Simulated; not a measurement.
## 1T-PbClBr bilayer, AA: gap against applied field, fitted and tested on a withheld row

System: 1T-PbClBr bilayer, AA, 2 Br, 2 Pb and 2 Cl in the cell. Cell as run: a = 4.376, b = 4.376, c = 27.216 Å, angles 90.0, 90.0, 120.0°, 6 atoms. From the study “1T-PbClBr bilayer (AA) in a perpendicular field”.

Method: plane-wave DFT, PBE-D3(BJ), built-in PAW; response to a field along the normal, atoms held. The program's warnings: xc potential rough in thin density. Semilocal functionals give gaps that are too small, and excitons are not included. The field series itself is without spin-orbit coupling.

The smaller of the gaps on the path and on the k-mesh, counted as 0 under 0.03 eV.

Results; the value marked ? is withheld:

```tsv
applied field (V/Å)	gap (eV)
-0.25	2.5435
-0.03	2.7808
0	2.7756
0.03	2.7581
0.15	?
0.25	2.4682
```

What gap should the row at applied field = 0.15 V/Å hold? Fit a suitable law to the other rows.

**Law.** A field shifts band edges to first order where they sit on different layers and to second order through mixing, so the gap is fitted as a parabola in the field. In symbols, E_g = c0 + c1 F + c2 F², with gap in eV.

**Fit.** Least squares on 5 rows gives c0 = 2.77408, c1 = -0.153833 and c2 = -4.2919.

```tsv
applied field (V/Å)	computed	fit	computed − fit
-0.25	2.5435	2.54429	-0.00079
-0.03	2.7808	2.77483	0.00597
0	2.7756	2.77408	0.00152
0.03	2.7581	2.76560	-0.00750
0.25	2.4682	2.46738	0.00082
```

The linear term is -0.154 eV per V/Å and the quadratic one -4.29 eV per (V/Å)².

**Prediction.** At applied field = 0.15 V/Å the law predicts 2.65444 eV. The computed value is 2.6183 eV, 0.03614 below the prediction (1.4 % of it). The row lies between fitted rows, so this is an interpolation. The miss is 8.3 times the rms residual of the fit, 0.00437.

So the prediction fails: the law follows the fitted rows but not this one.

Measured cost of this study's runs, whether or not they are used above (PBE-D3(BJ), PbBrCl, 6 atoms, k-mesh 18×18×1, cutoff 420 eV), all on 4 threads of AMD EPYC 9R14 (Zen 4), shared host:

| run | runs | wall time |
| --- | --- | --- |
| SCF, bands and DOS | 2 | 20 to 22 s each |
| SCF and bands | 4 | 15 s each |

[Logs are printed without paths, hosts, clocks, repeated set-up lines and the standing remarks that a program may print on its own settings, such as how far it seeks lower states.]

[Hosts, paths, dates, database ids (printed as entryN), source tags and the programs' standing remarks are cut or masked in the printed files.]

[Maps of the electrostatic potential energy from the program leave out the sawtooth potential of an applied field or a dipole correction, so their vacuum need not be flat; planar profiles and work functions include it.]
